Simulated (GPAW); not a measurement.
# Calculated records

```
The basis that the transmission of a Au chain with an Ag atom bridging one bond 
1.0
     9.00000    0.00000    0.00000
     0.00000    9.00000    0.00000
     0.00000    0.00000   26.20000
Au Ag
10 1
Direct
  0.50000 0.50000 0.04962
  0.50000 0.50000 0.14885
  0.50000 0.50000 0.24809
  0.50000 0.50000 0.34733
  0.50000 0.50000 0.44656
  0.50000 0.50000 0.55344
  0.50000 0.50000 0.65267
  0.50000 0.50000 0.75191
  0.50000 0.50000 0.85115
  0.50000 0.50000 0.95038
  0.74014 0.50000 0.50000
# method: GPAW LCAO, PAW setups; Landauer transmission from Green's functions with principal layers (ASE), zero bias (and 1 further level or step)
# program: GPAW 26.7.0
# settings of one run: DZP basis, PBE, grid spacing 0.2 Å, smearing width 0.1 eV, energies (-2, 2, 0.05) eV, broadening 0.0001 eV, 1×1×3 SCF mesh, 15 k-points along the leads, period 7.8 Å, temperature 200 K, bias (0.1, 0.2, 0.5, 1, 1.5, 2) V
# cost: 6 runs, 5.7 min in all on 1 thread of AMD EPYC 7R43, shared host (the runs of this entry)
# notes: The geometry was built from estimated bond lengths and not relaxed, so the numbers describe this model structure. The run had no spin polarisation, so a magnetic state, which chains and small molecules with open shells often have, wasn’t tested. Spin-orbit coupling is left out, which matters for the heavy atoms here. The currents use the zero-bias T(E) throughout, which holds only while the bias is small against the distance to the nearest feature.
# conductance: 0.997 G₀
# transmission at the Fermi level, mean of the spins: 0.997
```

[Logs are printed without paths, hosts, clocks, repeated set-up lines and the standing remarks that a program may print on its own settings, such as how far it seeks lower states.]

[Hosts, paths, dates, database ids (printed as entryN), source tags and the programs' standing remarks are cut or masked in the printed files.]
